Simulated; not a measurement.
## Alpha-Ga2Se3 ferroelectric layer bilayer (AB) in a perpendicular field

Aim: how the alpha-Ga2Se3 ferroelectric layer bilayer (AB) screens a field along its normal, and what the field does to its bands. A positive field points along +c.

Main program and level: unnamed code; plane-wave DFT, PBE-D3(BJ), built-in PAW.

### 1. Starting point

The cell holds 10 atoms: 6 Se and 4 Ga. Cell: a = 3.840 Å, b = 3.840 Å, c = 63.440 Å, α = 90.0°, β = 90.0°, γ = 120.0°. Regions: layer 1: alpha-Ga2Se3 ferroelectric layer, 5 atoms (3 Se and 2 Ga); layer 2: alpha-Ga2Se3 ferroelectric layer, 5 atoms (3 Se and 2 Ga). Vacuum lies along c.

### 2. Relaxation

The starting cell is a guess, so the in-plane lattice and the atoms are relaxed first, with the slab cut off from its images along the normal.

Input file input.yaml:

```yaml
crystal:
  lattice:
    - [3.84, 0.0, 0.0]
    - [-1.92, 3.3255375505, 0.0]
    - [0.0, 0.0, 63.4402968873]
  atoms:
    - { symbol: Se, position: [0.0, 0.0, 0.3720033032] }
    - { symbol: Ga, position: [0.3333333333, 0.6666666667, 0.3915416108] }
    - { symbol: Se, position: [0.3333333333, 0.6666666667, 0.4296877122] }
    - { symbol: Ga, position: [0.6666666667, 0.3333333333, 0.4558640149] }
    - { symbol: Se, position: [0.0, 0.0, 0.4755675796] }
    - { symbol: Se, position: [0.6666666667, 0.3333333333, 0.5244324204] }
    - { symbol: Ga, position: [0.0, 0.0, 0.543970728] }
    - { symbol: Se, position: [0.0, 0.0, 0.5821168294] }
    - { symbol: Ga, position: [0.3333333333, 0.6666666667, 0.608293132] }
    - { symbol: Se, position: [0.6666666667, 0.3333333333, 0.6279966968] }
  periodic: [true, true, false]
kpoints:
  mp_grid: { grid: [12, 12, 1] }
hamiltonian:
  xc: pbe
  dispersion: d3bj
scf:
  occupations: { method: fermi_dirac, width: 0.05 }
  convergence: { dr2_threshold: 1.0e-09 }
relax:
  f_tol: 0.004
  max_steps: 90
  cell: {}
output:
  write_potential: true
  write_density: true
  volumetric_format: npy
```

On the command line:

```console
dft run input.yaml --threads 4 --pin off --max-ram 8192MiB --backend cpu --events-out ev --progress --plain --runs-dir out
```

Numbers of over 12 decimals in the logs are rounded to 6 here.

Log:

```text
Warning: relax.cell: scf.convergence.dr2_threshold = 1e-9 eV is looser than the 1.4523206452e-10 eV advised for a relaxation that steers and ends on the stress (1e-10 eV for each atom of the cell: 10, times the square of relax.cell.stress_2d_tol = 0.05 N/m over 26.2 Å (the atoms' height at the walk's start and 5 Å past either face), 1.905e-2 GPa, over a crystal's default 0.05). What an SCF threshold leaves in a stress goes as its square root, and in the free energy as the threshold itself, and one threshold admits the most on a small cell: [figures from the program's tests cut] Set scf.convergence.dr2_threshold to 1.4523206452e-10 eV or tighter. [rest of the remark cut]
Engine: dft, x86_64-unknown-linux-gnu
Pseudopotentials: kind: paw
Pseudopotential: Se, paw, valence charge 16, recommended cutoff 420 eV (normal), Se.paw
Pseudopotential: Ga, paw, valence charge 13, recommended cutoff 420 eV (normal), Ga.paw
Functional definition: PBE
  parameter kappa = 0.804
  parameter beta = 0.066725
  exchange = pbe_x(kappa = kappa, mu = beta*pi^2/3)
  correlation = pbe_c(beta = beta)
Crystal: 10 atoms, lattice volume = 810.137 Å³
Basis set: ecut = 420 eV, 15765 PW (Γ), exchange–correlation on 54×54×864 points (8 copies of the dense FFT grid, shifted against one another)
Bands: 89, of which v1, the nominal top of the filled ones, is band 74 counted from 1 (73 counted from 0)
Symmetry: 6 space group operations
Space group: P3m1 (ITA 156), of the structure as read, at distance tolerance 9.3e-5 Å
k-points: 19 of 144 (time reversal used)
Non-local potential: Se, projectors of the file, l = 0: 2, l = 1: 2, l = 2: 3, l = 3: 1
Non-local potential: Ga, projectors of the file, l = 0: 2, l = 1: 2, l = 2: 3, l = 3: 1
PAW form: soft (Blöchl's): semilocal exchange-correlation on the pseudo side does not see the compensation charge
PAW one-centre angular grid: Se, 590 points (default); XC on 64 Gauss nodes
PAW one-centre angular grid: Ga, 590 points (default); XC on 64 Gauss nodes
Initial density: superposition of atomic densities (neutral atoms: chi_scale 0, normalization atom), corrected by the library's trained network
Initial wavefunctions: pseudopotential atomic-orbital guess
Functional: x = pbe(κ = 0.804, μ = 0.219515), c = pbe(β = 0.066725)
SCF iter   1: F=—  HF=-47954.276633 eV  |F-HF|=—  |Δ(HF+E_count)|=         —  Δρ=1.40e-3  dr2=6.00e-1  ethr=1.77e-3  ⟨swp⟩=9.3  Hψ=7451  notcnv=0  defer=73
preconditioner: auto → Resta (q_TF=auto, 2.055 Å⁻¹)  ε∞=1.8  [insulator: Δε(μ)=0.741 eV  Ē_g=13.983 eV  σ=0.050 eV  W_gap=1.00  n_scr=142 (ndim 8)  ℏωp=12.2 eV  f_vac=0.692  D(μ)=0.00/eV (n_scr^D=0)  ε∞_Penn≈1.8  vacuum switching on, ρ_ref=1.4e-2 e/Å³]
SCF iter   2: F=—  HF=-47956.639737 eV  |F-HF|=—  |Δ(HF+E_count)|=    2.36e0  Δρ=2.27e-2  dr2=5.30e2  ethr=4.05e-4  ⟨swp⟩=4.2  Hψ=3001  notcnv=0  defer=142  recentre
preconditioner: auto → LDOS  [metal: Δε(μ)=0.054 eV  Ē_g=13.536 eV  σ=0.050 eV  W_gap=0.25  n_scr=142 (ndim 8)  ℏωp=12.2 eV  f_vac=0.692  D(μ)=5.45/eV (n_scr^D=22)  β→1.0]
SCF iter   3: F=—  HF=-47954.256141 eV  |F-HF|=—  |Δ(HF+E_count)|=    2.38e0  Δρ=9.90e-4  dr2=4.64e-1  ethr=4.05e-4  ⟨swp⟩=3.9  Hψ=2574  notcnv=0  defer=124
SCF iter   4: F=—  HF=-47954.243727 eV  |F-HF|=—  |Δ(HF+E_count)|=   1.24e-2  Δρ=7.21e-4  dr2=3.12e-1  ethr=3.13e-4  ⟨swp⟩=1.8  Hψ=2089  notcnv=0  defer=118
SCF iter   5: F=—  HF=-47954.236474 eV  |F-HF|=—  |Δ(HF+E_count)|=   7.25e-3  Δρ=5.87e-4  dr2=2.42e-1  ethr=2.11e-4  ⟨swp⟩=2.1  Hψ=1995  notcnv=0  defer=118
SCF iter   6: F=—  HF=-47954.231915 eV  |F-HF|=—  |Δ(HF+E_count)|=   4.56e-3  Δρ=4.77e-4  dr2=1.94e-1  ethr=1.63e-4  ⟨swp⟩=1.5  Hψ=1591  notcnv=0  defer=118
SCF iter   7: F=—  HF=-47954.228621 eV  |F-HF|=—  |Δ(HF+E_count)|=   3.29e-3  Δρ=4.03e-4  dr2=1.58e-1  ethr=1.31e-4  ⟨swp⟩=1.1  Hψ=1723  notcnv=0  defer=127
SCF iter   8: F=—  HF=-47954.225279 eV  |F-HF|=—  |Δ(HF+E_count)|=   3.34e-3  Δρ=3.67e-4  dr2=1.32e-1  ethr=1.06e-4  ⟨swp⟩=1.1  Hψ=1676  notcnv=0  defer=136
SCF iter   9: F=—  HF=-47954.222756 eV  |F-HF|=—  |Δ(HF+E_count)|=   2.52e-3  Δρ=3.32e-4  dr2=1.13e-1  ethr=8.93e-5  ⟨swp⟩=1.1  Hψ=1678  notcnv=0  defer=144
SCF iter  10: F=—  HF=-47954.220453 eV  |F-HF|=—  |Δ(HF+E_count)|=   2.30e-3  Δρ=3.16e-4  dr2=8.81e-2  ethr=7.61e-5  ⟨swp⟩=1.1  Hψ=1560  notcnv=0  defer=144
SCF iter  11: F=—  HF=-47954.213520 eV  |F-HF|=—  |Δ(HF+E_count)|=   6.93e-3  Δρ=4.13e-4  dr2=2.35e-2  ethr=5.95e-5  ⟨swp⟩=2.1  Hψ=1732  notcnv=0  defer=144
SCF iter  12: F=—  HF=-47954.210465 eV  |F-HF|=—  |Δ(HF+E_count)|=   3.06e-3  Δρ=2.13e-4  dr2=5.45e-3  ethr=1.59e-5  ⟨swp⟩=2.3  Hψ=2200  notcnv=0  defer=149
SCF iter  13: F=—  HF=-47954.210058 eV  |F-HF|=—  |Δ(HF+E_count)|=   4.07e-4  Δρ=1.01e-4  dr2=2.68e-4  ethr=3.68e-6  ⟨swp⟩=2.3  Hψ=1745  notcnv=0  defer=149
SCF iter  14: F=—  HF=-47954.210073 eV  |F-HF|=—  |Δ(HF+E_count)|=   1.54e-5  Δρ=8.88e-5  dr2=2.90e-4  ethr=1.81e-7  ⟨swp⟩=2.7  Hψ=2589  notcnv=0  defer=149
SCF iter  15: F=—  HF=-47954.210055 eV  |F-HF|=—  |Δ(HF+E_count)|=   1.79e-5  Δρ=5.04e-5  dr2=1.24e-4  ethr=1.81e-7  ⟨swp⟩=2.1  Hψ=1783  notcnv=0  defer=149
SCF iter  16: F=—  HF=-47954.210047 eV  |F-HF|=—  |Δ(HF+E_count)|=   8.24e-6  Δρ=2.55e-5  dr2=4.10e-5  ethr=8.36e-8  ⟨swp⟩=2.5  Hψ=1862  notcnv=0  defer=149
SCF iter  17: F=—  HF=-47954.210089 eV  |F-HF|=—  |Δ(HF+E_count)|=   4.23e-5  Δρ=6.38e-6  dr2=1.04e-5  ethr=2.77e-8  ⟨swp⟩=2.7  Hψ=1944  notcnv=0  defer=149
SCF iter  18: F=—  HF=-47954.210232 eV  |F-HF|=—  |Δ(HF+E_count)|=   1.43e-4  Δρ=2.66e-6  dr2=1.43e-7  ethr=7.02e-9  ⟨swp⟩=2.3  Hψ=2009  notcnv=0  defer=149
SCF iter  19: F=—  HF=-47954.210232 eV  |F-HF|=—  |Δ(HF+E_count)|=   6.33e-8  Δρ=1.26e-6  dr2=4.83e-8  ethr=9.68e-11  ⟨swp⟩=3.0  Hψ=2612  notcnv=0  defer=149
SCF iter  20: F=—  HF=-47954.210232 eV  |F-HF|=—  |Δ(HF+E_count)|=   1.02e-8  Δρ=5.26e-7  dr2=1.32e-9  ethr=3.26e-11  ⟨swp⟩=2.2  Hψ=1934  notcnv=0  defer=149
SCF iter  21: F=-47954.210232 eV  HF=-47954.210232 eV  |F-HF|=4.75e-9  |Δ(HF+E_count)|=   7.68e-9  Δρ=2.13e-7  dr2=5.25e-10  ethr=1.00e-12  ⟨swp⟩=9.5  Hψ=10980  notcnv=0
SCF 1 converged in 21 iterations: F = -47954.210232 eV  dr2 = 5.25e-10
  greatest PAW one-centre occupation: 1.000 electrons in one spin orbital (limit 2), on the Se atom at site 4 (counted from 0), in its partial waves of l = 2
relax step   1: F+E_penalty+E_count = -47954.21023215 eV  Δ(F+E_penalty+E_count) = +0.000e0 eV  max|allowed force component| = 8.088e-1 eV/Å  Δτ_max = 0.0000 Å  P = -5.065 N/m  Ω = 810.137 Å³  fix = [c, alpha, beta]  reactions: c +0.000 N/m  (21 SCF iters, accepted)
Crystal: 10 atoms, lattice volume = 799.495 Å³
[...]
SCF iter  12: F=-47954.429760 eV  HF=-47954.429760 eV  |F-HF|=1.40e-9  |Δ(HF+E_count)|=   5.86e-9  Δρ=1.11e-7  dr2=1.99e-10  ethr=1.00e-12  ⟨swp⟩=9.9  Hψ=10733  notcnv=0
SCF 3 converged in 12 iterations: F = -47954.429760 eV  dr2 = 1.99e-10
relax step   3: F+E_penalty+E_count = -47954.42975985 eV  Δ(F+E_penalty+E_count) = -4.862e-2 eV  max|allowed force component| = 1.604e-1 eV/Å  Δτ_max = 0.1692 Å  P = -0.190 N/m  Ω = 790.694 Å³  energy of the carried Pulay correction = +9.747e-4 eV  fix = [c, alpha, beta]  reactions: c -0.000 N/m  (12 SCF iters, accepted)
[...]
relax step   4: F+E_penalty+E_count = -47954.43192721 eV  Δ(F+E_penalty+E_count) = -2.167e-3 eV  max|allowed force component| = 8.504e-2 eV/Å  Δτ_max = 0.0125 Å  P = -0.126 N/m  Ω = 790.382 Å³  energy of the carried Pulay correction = +9.905e-4 eV  fix = [c, alpha, beta]  reactions: c -0.000 N/m  (9 SCF iters, accepted)
[...]
relax step   5: F+E_penalty+E_count = -47954.43271427 eV  Δ(F+E_penalty+E_count) = -7.871e-4 eV  max|allowed force component| = 4.080e-3 eV/Å  Δτ_max = 0.0057 Å  P = -0.016 N/m  Ω = 789.635 Å³  energy of the carried Pulay correction = +1.029e-3 eV  fix = [c, alpha, beta]  reactions: c -0.000 N/m  (10 SCF iters, accepted)
[...]
relax step   6: F+E_penalty+E_count = -47954.43272309 eV  Δ(F+E_penalty+E_count) = -8.815e-6 eV  max|allowed force component| = 3.423e-4 eV/Å  Δτ_max = 0.0011 Å  P = +0.001 N/m  Ω = 789.524 Å³  energy of the carried Pulay correction = +1.034e-3 eV  fix = [c, alpha, beta]  reactions: c +0.000 N/m  (7 SCF iters, accepted)
Initial wavefunctions: pseudopotential atomic-orbital guess (no wavefunctions were taken with the density)
iter 1 solved again at ethr=3.10e-7 eV; its pass at ethr=3.10e-3 eV (dr2=4.59e-4 eV) is discarded
SCF iter   1: F=—  HF=-47954.431487 eV  |F-HF|=—  |Δ(HF+E_count)|=         —  Δρ=1.34e-5  dr2=4.34e-7  ethr=3.10e-7  ⟨swp⟩=5.2  Hψ=14394  notcnv=0
eigensolver tolerance schedule: the retry pair's looser diagonalisation over-reported the residual by 1056.45 of it (diagonalisation noise at 0.12 of the residual, at the tolerance the schedule requests for it); recorded, not acted on — ethr = c·dr2/N_el stays at c = 1.0e-1
preconditioner: auto → LDOS  [insulator: Δε(μ)=0.166 eV  Ē_g=14.132 eV  σ=0.050 eV  W_gap=0.62  n_scr=130 (ndim 8)  ℏωp=12.4 eV  f_vac=0.698  D(μ)=0.39/eV (n_scr^D=6)  ε∞_Penn≈1.8  β→1.0]
SCF iter   2: F=—  HF=-47954.431626 eV  |F-HF|=—  |Δ(HF+E_count)|=   1.39e-4  Δρ=1.37e-5  dr2=7.34e-7  ethr=2.94e-10  ⟨swp⟩=4.2  Hψ=5257  notcnv=0
SCF iter   3: F=—  HF=-47954.431625 eV  |F-HF|=—  |Δ(HF+E_count)|=   9.33e-7  Δρ=5.06e-6  dr2=1.79e-7  ethr=2.94e-10  ⟨swp⟩=2.9  Hψ=3382  notcnv=0
SCF iter   4: F=—  HF=-47954.431625 eV  |F-HF|=—  |Δ(HF+E_count)|=   1.82e-7  Δρ=1.08e-6  dr2=1.62e-8  ethr=1.21e-10  ⟨swp⟩=2.9  Hψ=3059  notcnv=0
SCF iter   5: F=—  HF=-47954.431625 eV  |F-HF|=—  |Δ(HF+E_count)|=   8.88e-9  Δρ=2.60e-7  dr2=4.40e-9  ethr=1.10e-11  ⟨swp⟩=2.5  Hψ=3371  notcnv=0
SCF iter   6: F=-47954.431625 eV  HF=-47954.431625 eV  |F-HF|=1.14e-9  |Δ(HF+E_count)|=  4.58e-10  Δρ=1.19e-7  dr2=8.11e-10  ethr=1.00e-12  ⟨swp⟩=13.0  Hψ=13987  notcnv=0
SCF 7 converged in 6 iterations: F = -47954.431625 eV  dr2 = 8.11e-10
relax step   7: F+E_penalty+E_count = -47954.43162504 eV  Δ(F+E_penalty+E_count) = +1.098e-3 eV  max|allowed force component| = 3.567e-4 eV/Å  Δτ_max = 0.0000 Å  P = +0.006 N/m  Ω = 789.524 Å³  fix = [c, alpha, beta]  reactions: c +0.000 N/m  stress off target by 5.77e-3 N/m on what of the cell is left free  SCF on the basis re-selected at this cell (its energy is not comparable with the rows above)  (6 SCF iters)
basis re-selected at this cell: Δ(F+E_penalty+E_count) = +1.098e-3 eV, ΔP = +0.005 N/m vs the last step (what re-selecting the basis moved, of the pressure what is left beyond the Pulay correction that the steps carried, after the strain that the cell walked since its last selection, with what the two solves' SCF thresholds leave and, on support functions, any second-order correction that the steps lacked; it is no m [...]
WARN: The output density's exchange-correlation potential varies sharply where the density is thin. Do not read a vacuum level from v_tot or v_xc, or from such a field of the output density. On a cell that repeats whose density bears no net charge and no dipole along the vacuum's axis use v_es (v_loc + v_h of the components); under efield.dipole_correction with no amplitude use v_es + v_field, which holds any externa [...]
SCF converged after 6 iterations
Free energy (F): -47954.431625 eV
Harris-Foulkes:  -47954.431625 eV  (|F-HF|=1.14e-9)
Internal energy: -47954.427714 eV  (E = F + TS)
E sigma→0 (E₀):  -47954.429669 eV
Entropy (-TS):   -0.003911 eV (-0.391 meV/atom)
Fermi energy:    -4.864449 eV
--- Per-component energies (eV) ---
  E_band       = -4489.116990
  E_kinetic    = 1173.247634
  E_local      = -1571709.470817  (includes V_loc(G=0)·N_el)
  E_nonlocal   = -1868.184420
  E_hartree    = 784540.140393
  E_xc         = -899.152900
  E_vxc        = -818.058580  (∫ρ·V_xc dr)
  E_paw        = -19432.230463  (= ΣΔE_a)
  E_vpaw       = -346.910913  (= ΣTr[D̂ρ^β])
  E_aug_tail   = -0.004039  (compensation charges beyond the density's cutoff)
  E_ewald      = 760244.100506
  E_disp       = -2.873607  (pairwise vdW)
  E_smearing   = -0.003911  (= −TS)
  E_closure    = -0.000000  (closes the sum)
  Σ components = -47954.431625   (vs F -47954.431625, Δ=0.00e0)
--- Forces (eV/Å), atoms counted from 1 ---
  atom   1  Se    -0.00000000    -0.00000000     0.00019824
  atom   2  Ga     0.00000000     0.00000000    -0.00024935
  atom   3  Se    -0.00000000    -0.00000000     0.00035671
  atom   4  Ga     0.00000000     0.00000000    -0.00030414
  atom   5  Se     0.00000000     0.00000000     0.00007124
  atom   6  Se     0.00000000    -0.00000000    -0.00025273
  atom   7  Ga     0.00000000     0.00000000     0.00002503
  atom   8  Se     0.00000000    -0.00000000     0.00019506
  atom   9  Ga     0.00000000     0.00000000     0.00000928
  atom  10  Se     0.00000000     0.00000000    -0.00004896
  max |Σ_I F_I| component: 3.84e-7 eV/Å
--- 2D stress c σ (N/m, compression-positive) ---
        0.005770      -0.000000       0.000000
       -0.000000       0.005770       0.000000
        0.000000       0.000000       0.000000
  P = ½ c Tr σ = 0.0058 N/m
--- Band table (eV; the first three rows and the last of 19) ---
  k-point 0: bands = [... 70 lower, -5.3290, -5.3290, -5.1947, -5.1947, -4.8243, -4.0642, -3.3705, -2.9340, ... 11 higher]
  k-point 1: bands = [... 70 lower, -5.9453, -5.6358, -5.4104, -5.0358, -4.3699, -3.5798, -3.1023, -2.5225, ... 11 higher]
  k-point 2: bands = [... 70 lower, -6.0692, -5.9081, -5.9048, -4.9902, -3.8803, -3.1591, -2.9373, -2.2522, ... 11 higher]
  k-point 18: bands = [... 70 lower, -7.4638, -7.0693, -6.4585, -5.5389, -3.9038, -3.4176, -3.0140, -2.4317, ... 11 higher]
  the weakly bound empty levels are not read free of the cell's end (no_gap_told)
--- Relaxed structure (6 steps of the walk, 6 accepted, 1 SCFs on fresh bases) ---
  F+E_penalty+E_count = -47954.43162504 eV   max|allowed force component| = 3.567e-4 eV/Å   (the final SCF, on the basis selected at the relaxed cell)
  cell:  # Å, volume = 789.5239 Å³
    - [3.790834, 0, 0]
    - [-1.895417, 3.282958, 0]
    - [0, 0, 63.4402968873]
  atoms:
    - { symbol: Se, position: [0, 0, 0.375891] }
    - { symbol: Ga, position: [0.333333, 0.666667, 0.394060] }
    - { symbol: Se, position: [0.333333, 0.666667, 0.431006] }
    - { symbol: Ga, position: [0.666667, 0.333333, 0.455985] }
    - { symbol: Se, position: [0, 0, 0.475762] }
    - { symbol: Se, position: [0.666667, 0.333333, 0.525133] }
    - { symbol: Ga, position: [0, 0, 0.543215] }
    - { symbol: Se, position: [0, 0, 0.580172] }
    - { symbol: Ga, position: [0.333333, 0.666667, 0.605220] }
    - { symbol: Se, position: [0.666667, 0.333333, 0.625030] }
```

Elapsed: 9 min, on 4 threads of Intel Xeon at 2.50GHz (Skylake/Cascade Lake), shared host; peak memory 2.3 GiB.

Step by step:

| step | energy less that of the first step (eV) | largest force component (eV/Å) | volume (Å³) |
| --- | --- | --- | --- |
| 1 | 0.0000 | 0.8088 | 810.14 |
| 2 | -0.1709 | 0.4500 | 799.49 |
| 3 | -0.2195 | 0.1604 | 790.69 |
| 4 | -0.2217 | 0.0850 | 790.38 |
| 5 | -0.2225 | 0.0041 | 789.63 |
| 6 | -0.2225 | 0.0003 | 789.52 |
| 7* | -0.2214 | 0.0004 | 789.52 |

Relaxation steps marked * repeat the geometry before them on a plane-wave basis chosen anew for their cell, so energy and pressure can jump there.

The run keeps the 6 symmetry operations that it works with, so distortions that break them were not tested.

| cell as run | before | after | change |
| --- | --- | --- | --- |
| a (Å) | 3.840 | 3.791 | -1.3 % |
| b (Å) | 3.840 | 3.791 | -1.3 % |

The atoms that moved most (Å, along periodic axes as changes of fractional coordinates times the final cell, across vacuum about the mean position):

| atom | dx | dy | dz | length |
| --- | --- | --- | --- | --- |
| Se1 | 0.000 | 0.000 | 0.247 | 0.247 |
| Ga9 | 0.000 | 0.000 | -0.195 | 0.195 |
| Se10 | 0.000 | 0.000 | -0.188 | 0.188 |
| Ga2 | 0.000 | 0.000 | 0.160 | 0.160 |
| Se8 | 0.000 | 0.000 | -0.123 | 0.123 |
| Se3 | 0.000 | 0.000 | 0.084 | 0.084 |
| Ga7 | 0.000 | 0.000 | -0.048 | 0.048 |
| Se6 | 0.000 | 0.000 | 0.044 | 0.044 |

Numbers from this step:

```yaml
energy_at_zero_smearing: -47954.4297 eV
```

The lattice constant a goes from 3.840 to 3.791 Å.

[end of part 1 of 2]

[Logs are printed without paths, hosts, clocks, repeated set-up lines and the standing remarks that a program may print on its own settings, such as how far it seeks lower states.]

[Hosts, paths, dates, database ids (printed as entryN), source tags and the programs' standing remarks are cut or masked in the printed files.]

[Maps of the electrostatic potential energy from the program leave out the sawtooth potential of an applied field or a dipole correction, so their vacuum need not be flat; planar profiles and work functions include it.]
